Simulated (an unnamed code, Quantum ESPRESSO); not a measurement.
# Al(111), 4 layers, one monolayer of Na on fcc sites: capacitance across a vacuum gap, part 5 of 6

Wanted: the capacitance of Al(111), 4 layers, one monolayer of Na on fcc sites by the effective screening medium.

Quantum ESPRESSO 7.5; plane-wave DFT, PBE, GBRV ultrasoft pseudopotentials; geometry by the unnamed code with PAW datasets.

So far. Step 8 (Self-consistent run: charge 0.0426 e): The electrode's potential over the Fermi level goes from 4.873 to 6.393 eV, the far face's from 4.078 to 4.059 eV. Step 8 (Self-consistent run: charge 0.0426 e): Gauss's law asks for a slope of 180.95 q/A = 1.085 eV/Å in the gap; the run gives 1.092.

## Step 10: Ground state: constant Fermi level -4.5 eV

GC-SCF turns the question round: the Fermi level is set (gcscf_mu, against the electrode) and the charge is found.

mu0.in

```
&control
  prefix = 'mu0'
  outdir = './out'
  pseudo_dir = './pseudo'
  calculation = 'scf'
  tprnfor = .true.
/
&system
  ibrav = 0
  nat = 5
  ntyp = 2
  ecutwfc = 40
  ecutrho = 200
  occupations = 'smearing'
  smearing = 'mv'
  degauss = 0.02
  assume_isolated = 'esm'
  esm_bc = 'bc3'
  lgcscf = .true.
  gcscf_mu = -4.5
  gcscf_conv_thr = 0.001
/
&electrons
  conv_thr = 1e-09
  mixing_beta = 0.2
  electron_maxstep = 160
  mixing_mode = 'TF'
  diagonalization = 'rmm-davidson'
  diago_rmm_conv = .false.
  diago_full_acc = .true.
/
ATOMIC_SPECIES
  Al  26.9815  al_pbe_v1.uspp.F.UPF
  Na  22.9898  na_pbe_v1.5.uspp.F.UPF
CELL_PARAMETERS angstrom
  2.86378246382125 0.00000000000000 0.00000000000000
  1.43189123191063 2.48010836458159 0.00000000000000
  0.00000000000000 0.00000000000000 25.01480577070000
ATOMIC_POSITIONS crystal
  Al  -0.000000000000 -0.000000000000 -0.083461359830
  Al  0.333333333333 0.333333333333 0.010014024870
  Al  0.666666666667 0.666666666667 0.101837059967
  Al  -0.000000000000 -0.000000000000 0.195082409904
  Na  0.333333333333 0.333333333333 0.309495495447
K_POINTS automatic
  12 12 1 0 0 0
```

Command:

```sh
> OMP_NUM_THREADS=1 mpirun -n 2 pw.x -nk 2 -in mu0.in > mu0.out
```

Output:

```text
[banner, memory and clock lines left out]
Program PWSCF v.7.5 starts
[citation notice left out]

[...]
Message from routine iosys:
[...]
Message from routine setup:
[...]
bravais-lattice index     =            0
     lattice parameter (alat)  =       5.4118  a.u.
     unit-cell volume          =    1198.9592 (a.u.)^3
     number of atoms/cell      =            5
     number of atomic types    =            2
     number of electrons       =        21.00
     number of Kohn-Sham states=           15
     kinetic-energy cutoff     =      40.0000  Ry
     charge density cutoff     =     200.0000  Ry
     scf convergence threshold =      1.0E-09
     mixing beta               =       0.2000
     number of iterations used =            8  TF        mixing
     Exchange-correlation=  SLA  PW   PBX  PBC
                           (   1   4   3   4   0   0   0)

     Effective Screening Medium Method
     Boundary Conditions: Vacuum-Slab-Metal
     total charge in unit cell        =   0.0000
     grid points for fit at edges     =        4

     >>>>> Grand-Canonical SCF is activated <<<<<
     Initial Total Charge  =     0.000000 e
     Target Fermi Energy   =    -4.500000 eV
     Thr. of Fermi Energy  =     0.001000 eV
     Wave-shift of Kerker  =     0.400000 bohr^-1
     Wave-shift of Hartree =     1.500000 bohr^-1
     Mixing Rate of Fermi  =     0.050000

[...]
PseudoPot. # 1 for Al read from file:
     ./pseudo/al_pbe_v1.uspp.F.UPF
     Pseudo is Ultrasoft + core correction, Zval =  3.0
     Generated by new atomic code, or converted to UPF format
     Using radial grid of  893 points,  3 beta functions with:
                l(1) =   0
                l(2) =   1
                l(3) =   2
     Q(r) pseudized with  8 coefficients,  rinner =    0.900   0.900   0.900
                                                       0.900   0.900

     PseudoPot. # 2 for Na read from file:
     ./pseudo/na_pbe_v1.5.uspp.F.UPF
     Pseudo is Ultrasoft, Zval =  9.0
     Generated by new atomic code, or converted to UPF format
     Using radial grid of  819 points,  5 beta functions with:
                l(1) =   0
                l(2) =   0
                l(3) =   1
                l(4) =   1
                l(5) =   2
     Q(r) pseudized with  8 coefficients,  rinner =    1.250   1.250   1.250
                                                       1.250   1.250

     atomic species   valence    mass     pseudopotential
     Al                3.00    26.98150     Al( 1.00)
     Na                9.00    22.98980     Na( 1.00)

      6 Sym. Ops. (no inversion) found

[...]
number of k points=    19  Marzari-Vanderbilt smearing, width (Ry)=  0.0200
[...]
Dense  grid:    57153 G-vectors     FFT dimensions: (  25,  25, 216)

     Smooth grid:    40823 G-vectors     FFT dimensions: (  24,  24, 192)

     Initial potential from superposition of free atoms

     starting charge      20.9838, renormalised to      21.0000

     negative rho (up, down):  2.359E-04 0.000E+00
     Starting wfcs are   21 randomized atomic wfcs

     Self-consistent Calculation

     iteration #  1     ecut=    40.00 Ry     beta= 0.20
     Davidson diagonalization with overlap
     ethr =  1.00E-05,  avg # of iterations = 86.1

     negative rho (up, down):  1.466E-04 0.000E+00

     total energy              =    -122.06929829 Ry
     estimated scf accuracy    <       0.03596960 Ry

     total charge of GC-SCF    =      -0.00516248 e
     the Fermi energy          =      -6.30918238 eV
                        (error :       1.80918238 eV)

     iteration #  2     ecut=    40.00 Ry     beta= 0.20
[...]
negative rho (up, down):  1.051E-04 0.000E+00

[...]
total energy              =    -122.07466247 Ry
     estimated scf accuracy    <       0.02289507 Ry

     total charge of GC-SCF    =      -0.00303274 e
     the Fermi energy          =      -3.73530380 eV
                        (error :       0.76469620 eV)

     iteration #  3     ecut=    40.00 Ry     beta= 0.20
     RMM-DIIS diagonalization
     c_bands:  1 eigenvalues not converged
     c_bands:  1 eigenvalues not converged
[...]
negative rho (up, down):  6.743E-05 0.000E+00

[...]
total energy              =    -122.10663657 Ry
     estimated scf accuracy    <       0.01414606 Ry

     total charge of GC-SCF    =      -0.00279194 e
     the Fermi energy          =      -4.85540719 eV
                        (error :       0.35540719 eV)

     iteration #  4     ecut=    40.00 Ry     beta= 0.20
     RMM-DIIS diagonalization
[...]
negative rho (up, down):  3.175E-05 0.000E+00

[...]
total energy              =    -122.10897073 Ry
     estimated scf accuracy    <       0.00567901 Ry

     total charge of GC-SCF    =       0.00353258 e
     the Fermi energy          =      -4.16188665 eV
                        (error :       0.33811335 eV)

     iteration #  5     ecut=    40.00 Ry     beta= 0.20
[...]
negative rho (up, down):  2.030E-05 0.000E+00

[...]
total energy              =    -122.10887375 Ry
     estimated scf accuracy    <       0.00082671 Ry

     total charge of GC-SCF    =       0.00446804 e
     the Fermi energy          =      -4.62093045 eV
                        (error :       0.12093045 eV)

     iteration #  6     ecut=    40.00 Ry     beta= 0.20
     RMM-DIIS diagonalization
     c_bands:  1 eigenvalues not converged
     c_bands:  1 eigenvalues not converged
[...]
negative rho (up, down):  1.350E-05 0.000E+00

[...]
total energy              =    -122.11051928 Ry
     estimated scf accuracy    <       0.00038626 Ry

     total charge of GC-SCF    =       0.00451913 e
     the Fermi energy          =      -4.35542748 eV
                        (error :       0.14457252 eV)

[...]
iteration # 24     ecut=    40.00 Ry     beta= 0.20
     RMM-DIIS diagonalization
     c_bands:  3 eigenvalues not converged
     c_bands:  1 eigenvalues not converged
     c_bands:  1 eigenvalues not converged
     c_bands:  2 eigenvalues not converged
[...]
negative rho (up, down):  1.441E-04 0.000E+00

[...]
total energy              =    -122.10072064 Ry
     estimated scf accuracy    <          4.8E-09 Ry

     total charge of GC-SCF    =       0.01592188 e
     the Fermi energy          =      -4.49977162 eV
                        (error :       0.00022838 eV)

     iteration # 25     ecut=    40.00 Ry     beta= 0.20
[...]
negative rho (up, down):  1.192E-04 0.000E+00

[...]
total energy              =    -122.10076814 Ry
     estimated scf accuracy    <          3.3E-09 Ry

     total charge of GC-SCF    =       0.01588160 e
     the Fermi energy          =      -4.50014698 eV
                        (error :       0.00014698 eV)

     iteration # 26     ecut=    40.00 Ry     beta= 0.20
     RMM-DIIS diagonalization
     c_bands:  1 eigenvalues not converged
     c_bands:  1 eigenvalues not converged
     c_bands:  2 eigenvalues not converged
     c_bands:  1 eigenvalues not converged
     c_bands:  2 eigenvalues not converged
[...]
negative rho (up, down):  1.230E-04 0.000E+00

[...]
total energy              =    -122.10080892 Ry
     estimated scf accuracy    <          1.6E-09 Ry

     total charge of GC-SCF    =       0.01587349 e
     the Fermi energy          =      -4.49962938 eV
                        (error :       0.00037062 eV)

     iteration # 27     ecut=    40.00 Ry     beta= 0.20
     RMM-DIIS diagonalization
     c_bands:  1 eigenvalues not converged
     c_bands:  1 eigenvalues not converged
     c_bands:  3 eigenvalues not converged
     c_bands:  1 eigenvalues not converged
     c_bands:  2 eigenvalues not converged
     c_bands:  2 eigenvalues not converged
[...]
negative rho (up, down):  1.104E-04 0.000E+00

[...]
End of self-consistent calculation

          k = 0.0000 0.0000 0.0000 (  5243 PWs)   bands (ev):

   -57.7251 -29.6153 -29.5212 -29.5212 -15.3081 -14.2529 -12.6811 -10.5442
    -8.4019  -6.7427  -4.9654  -2.8923  -1.4219  -0.3783  -0.2624

          k = 0.0000 0.0962 0.0000 (  5205 PWs)   bands (ev):

   -57.7225 -29.6115 -29.5437 -29.5260 -15.1412 -14.0868 -12.5161 -10.3797
    -8.2388  -6.5722  -4.8105  -2.7380  -1.2598  -0.2181  -0.0988

[...]
the Fermi energy is    -4.4995 ev

!    total energy              =    -122.10075833 Ry
     estimated scf accuracy    <          4.6E-10 Ry

!    total charge of GC-SCF    =       0.01594176 e
     smearing contrib. (-TS)   =       0.00013506 Ry
     internal energy E=F+TS    =    -122.10089339 Ry

     The total energy is F=E-TS. E is the sum of the following terms:
     one-electron contribution =   -5251.71367667 Ry
     hartree contribution      =    2624.73284108 Ry
     xc contribution           =     -31.41987036 Ry
     ewald contribution        =    2536.30508520 Ry
     pot.stat. contrib. (-muN) =      -0.00527264 Ry

     convergence has been achieved in  27 iterations

     negative rho (up, down):  1.104E-04 0.000E+00

     Forces acting on atoms (cartesian axes, Ry/au):

     atom    1 type  1   force =     0.00000000    0.00000000    0.00018811
     atom    2 type  1   force =     0.00000000    0.00000000    0.00007928
     atom    3 type  1   force =     0.00000000    0.00000000    0.00003191
     atom    4 type  1   force =     0.00000000    0.00000000   -0.00045416
     atom    5 type  2   force =     0.00000000    0.00000000   -0.00003164

     Total force =     0.000500     Total SCF correction =     0.000086
     SCF correction compared to forces is large: reduce conv_thr to get better values

[...]
```

Read from the output:

| Property | Result |
| --- | --- |
| Fermi energy | -4.500 eV |
| charge found by GC-SCF | 0.01594 e |
| vacuum line at the lower end of the cell, over the Fermi level | 4.082 eV |
| slope of the potential above | 0.4169 eV/Å |
| vacuum line at the upper end of the cell, over the Fermi level | 4.503 eV |

Electrostatic potential energy of an electron; zero at the Fermi level. Table of potential energy, planar mean by z:

```csv
z (Å),"potential energy, planar mean (eV)"
-12.5,4.08
-12.0,4.08
-11.5,4.08
-11.0,4.08
-10.5,4.08
-10.0,4.08
-9.5,4.08
-9.0,4.08
-8.5,4.07
-8.0,4.07
-7.5,4.07
-7.0,4.07
-6.5,4.07
-6.0,4.07
-5.5,4.06
-5.0,4.03
-4.5,3.93
-4.0,3.61
-3.5,2.52
-3.0,-0.933
-2.5,-9.37
-2.0,-13.8
-1.5,-6.03
-1.0,-0.622
-0.5,-3.38
0.0,-12.3
0.5,-12.2
1.0,-3.46
1.5,-0.823
2.0,-6.89
2.5,-14.0
3.0,-8.67
3.5,-1.23
4.0,-1.89
4.5,-9.99
5.0,-13.6
5.5,-5.34
6.0,0.675
6.5,1.35
7.0,-0.233
7.5,32.3
8.0,31.4
8.5,-1.01
9.0,1.07
9.5,2.49
10.0,3.20
10.5,3.59
11.0,3.86
11.5,4.08
12.0,4.29
```

Gauss's law asks for a slope of 180.95 q/A = 0.406 eV/Å in the gap; the run gives 0.417.

## Step 11: Ground state: constant Fermi level -4.0 eV

mu1.in is the input of step 10 with these lines changed:

```diff
@@ -1,3 +1,3 @@
 &control
-  prefix = 'mu0'
+  prefix = 'mu1'
   outdir = './out'
@@ -19,3 +19,3 @@
   lgcscf = .true.
-  gcscf_mu = -4.5
+  gcscf_mu = -4.0
   gcscf_conv_thr = 0.001
```

Command:

```sh
> OMP_NUM_THREADS=1 mpirun -n 2 pw.x -nk 2 -in mu1.in > mu1.out
```

Output:

```text
[banner, memory and clock lines left out]
Program PWSCF v.7.5 starts
[...]
Message from routine iosys:
[...]
Message from routine setup:
[...]
number of electrons       =        21.00
     number of Kohn-Sham states=           15
     kinetic-energy cutoff     =      40.0000  Ry
     charge density cutoff     =     200.0000  Ry
[...]
number of k points=    19  Marzari-Vanderbilt smearing, width (Ry)=  0.0200
[...]
Dense  grid:    57153 G-vectors     FFT dimensions: (  25,  25, 216)
[...]
negative rho (up, down):  2.359E-04 0.000E+00
     Starting wfcs are   21 randomized atomic wfcs
[...]
negative rho (up, down):  1.468E-04 0.000E+00
[...]
estimated scf accuracy    <       0.03676115 Ry
[...]
the Fermi energy          =      -6.28418238 eV
[...]
negative rho (up, down):  1.072E-04 0.000E+00
[...]
estimated scf accuracy    <       0.02521250 Ry
[...]
the Fermi energy          =      -3.42713235 eV
[...]
negative rho (up, down):  6.940E-05 0.000E+00
[...]
estimated scf accuracy    <       0.01314688 Ry
[...]
the Fermi energy          =      -4.50823171 eV
[...]
negative rho (up, down):  3.390E-05 0.000E+00
[...]
estimated scf accuracy    <       0.00567086 Ry
[...]
the Fermi energy          =      -3.73809192 eV
[...]
negative rho (up, down):  2.248E-05 0.000E+00
[...]
estimated scf accuracy    <       0.00156960 Ry
[...]
the Fermi energy          =      -4.26691796 eV
[...]
negative rho (up, down):  1.455E-05 0.000E+00
[...]
estimated scf accuracy    <       0.00035121 Ry
[...]
the Fermi energy          =      -3.83242693 eV
[...]
negative rho (up, down):  5.505E-06 0.000E+00
[...]
estimated scf accuracy    <       0.00018725 Ry
[...]
the Fermi energy          =      -3.81210263 eV
[...]
negative rho (up, down):  1.442E-06 0.000E+00
[...]
estimated scf accuracy    <       0.00005267 Ry
[...]
the Fermi energy          =      -3.97837258 eV
[...]
negative rho (up, down):  3.989E-07 0.000E+00
[...]
estimated scf accuracy    <       0.00002633 Ry
[...]
the Fermi energy          =      -3.92499027 eV
[...]
negative rho (up, down):  1.129E-07 0.000E+00
[...]
estimated scf accuracy    <       0.00001394 Ry
[...]
the Fermi energy          =      -3.93182420 eV
[...]
negative rho (up, down):  2.269E-08 0.000E+00
[...]
estimated scf accuracy    <       0.00000728 Ry
[...]
the Fermi energy          =      -3.95170430 eV
[...]
estimated scf accuracy    <       0.00000377 Ry
[...]
the Fermi energy          =      -3.97432819 eV
[...]
estimated scf accuracy    <       0.00000213 Ry
[...]
the Fermi energy          =      -3.98584071 eV
[...]
negative rho (up, down):  2.173E-08 0.000E+00
[...]
estimated scf accuracy    <       0.00000214 Ry
[...]
the Fermi energy          =      -3.97531750 eV
[...]
negative rho (up, down):  4.283E-08 0.000E+00
[...]
estimated scf accuracy    <       0.00000052 Ry
[...]
the Fermi energy          =      -3.98983729 eV
[...]
negative rho (up, down):  2.093E-05 0.000E+00
[...]
estimated scf accuracy    <       0.00000040 Ry
[...]
the Fermi energy          =      -3.99205448 eV
[...]
negative rho (up, down):  5.398E-05 0.000E+00
[...]
estimated scf accuracy    <       0.00000044 Ry
[...]
the Fermi energy          =      -3.99575533 eV
[...]
negative rho (up, down):  8.004E-05 0.000E+00
[...]
estimated scf accuracy    <       0.00000011 Ry
[...]
the Fermi energy          =      -3.99864104 eV
[...]
negative rho (up, down):  1.067E-04 0.000E+00
[...]
estimated scf accuracy    <       0.00000009 Ry
[...]
the Fermi energy          =      -3.99917913 eV
[...]
negative rho (up, down):  1.780E-04 0.000E+00
[...]
estimated scf accuracy    <       0.00000006 Ry
[...]
the Fermi energy          =      -3.99924083 eV
[...]
negative rho (up, down):  1.573E-04 0.000E+00
[...]
estimated scf accuracy    <       0.00000002 Ry
[...]
the Fermi energy          =      -4.00010474 eV
[...]
negative rho (up, down):  1.229E-04 0.000E+00
[...]
estimated scf accuracy    <       0.00000002 Ry
[...]
the Fermi energy          =      -3.99953562 eV
[...]
negative rho (up, down):  1.393E-04 0.000E+00
[...]
estimated scf accuracy    <          9.3E-09 Ry
[...]
the Fermi energy          =      -3.99927496 eV
[...]
negative rho (up, down):  1.380E-04 0.000E+00
[...]
estimated scf accuracy    <          4.7E-09 Ry
[...]
the Fermi energy          =      -3.99967988 eV
[...]
negative rho (up, down):  1.268E-04 0.000E+00
[...]
estimated scf accuracy    <          3.7E-09 Ry
[...]
the Fermi energy          =      -4.00005075 eV
[...]
negative rho (up, down):  1.181E-04 0.000E+00
[...]
estimated scf accuracy    <          1.0E-09 Ry
[...]
the Fermi energy          =      -3.99963163 eV
[...]
negative rho (up, down):  1.195E-04 0.000E+00
[...]
estimated scf accuracy    <          2.3E-09 Ry
[...]
the Fermi energy          =      -3.99940563 eV
[...]
negative rho (up, down):  1.076E-04 0.000E+00
[...]
the Fermi energy is    -3.9996 ev
!    total energy              =    -122.10079683 Ry
     estimated scf accuracy    <          3.5E-10 Ry
!    total charge of GC-SCF    =       0.00851206 e
     smearing contrib. (-TS)   =       0.00017631 Ry
     internal energy E=F+TS    =    -122.10097314 Ry
[...]
one-electron contribution =   -5252.49595693 Ry
     hartree contribution      =    2625.51446931 Ry
     xc contribution           =     -31.42206822 Ry
     ewald contribution        =    2536.30508520 Ry
[...]
convergence has been achieved in  28 iterations
     negative rho (up, down):  1.076E-04 0.000E+00
[...]
Total force =     0.000469     Total SCF correction =     0.000041
[...]
```

Read from the output:

```
Fermi energy                                                   : -4.000 eV
charge found by GC-SCF                                         : 0.008512 e
vacuum line at the lower end of the cell, over the Fermi level : 4.095 eV
slope of the potential above                                   : 0.2295 eV/Å
vacuum line at the upper end of the cell, over the Fermi level : 4.004 eV
```

Gauss's law asks for a slope of 180.95 q/A = 0.217 eV/Å in the gap; the run gives 0.229.

(Part 5 of 6 ends here.)

[Logs are printed without paths, hosts, clocks, repeated set-up lines and the standing remarks that a program may print on its own settings, such as how far it seeks lower states.]

[Hosts, paths, dates, database ids (printed as entryN), source tags and the programs' standing remarks are cut or masked in the printed files.]

[Maps of the electrostatic potential energy from the unnamed code leave out the sawtooth potential of an applied field or a dipole correction, so their vacuum need not be flat; planar profiles and work functions include it.]
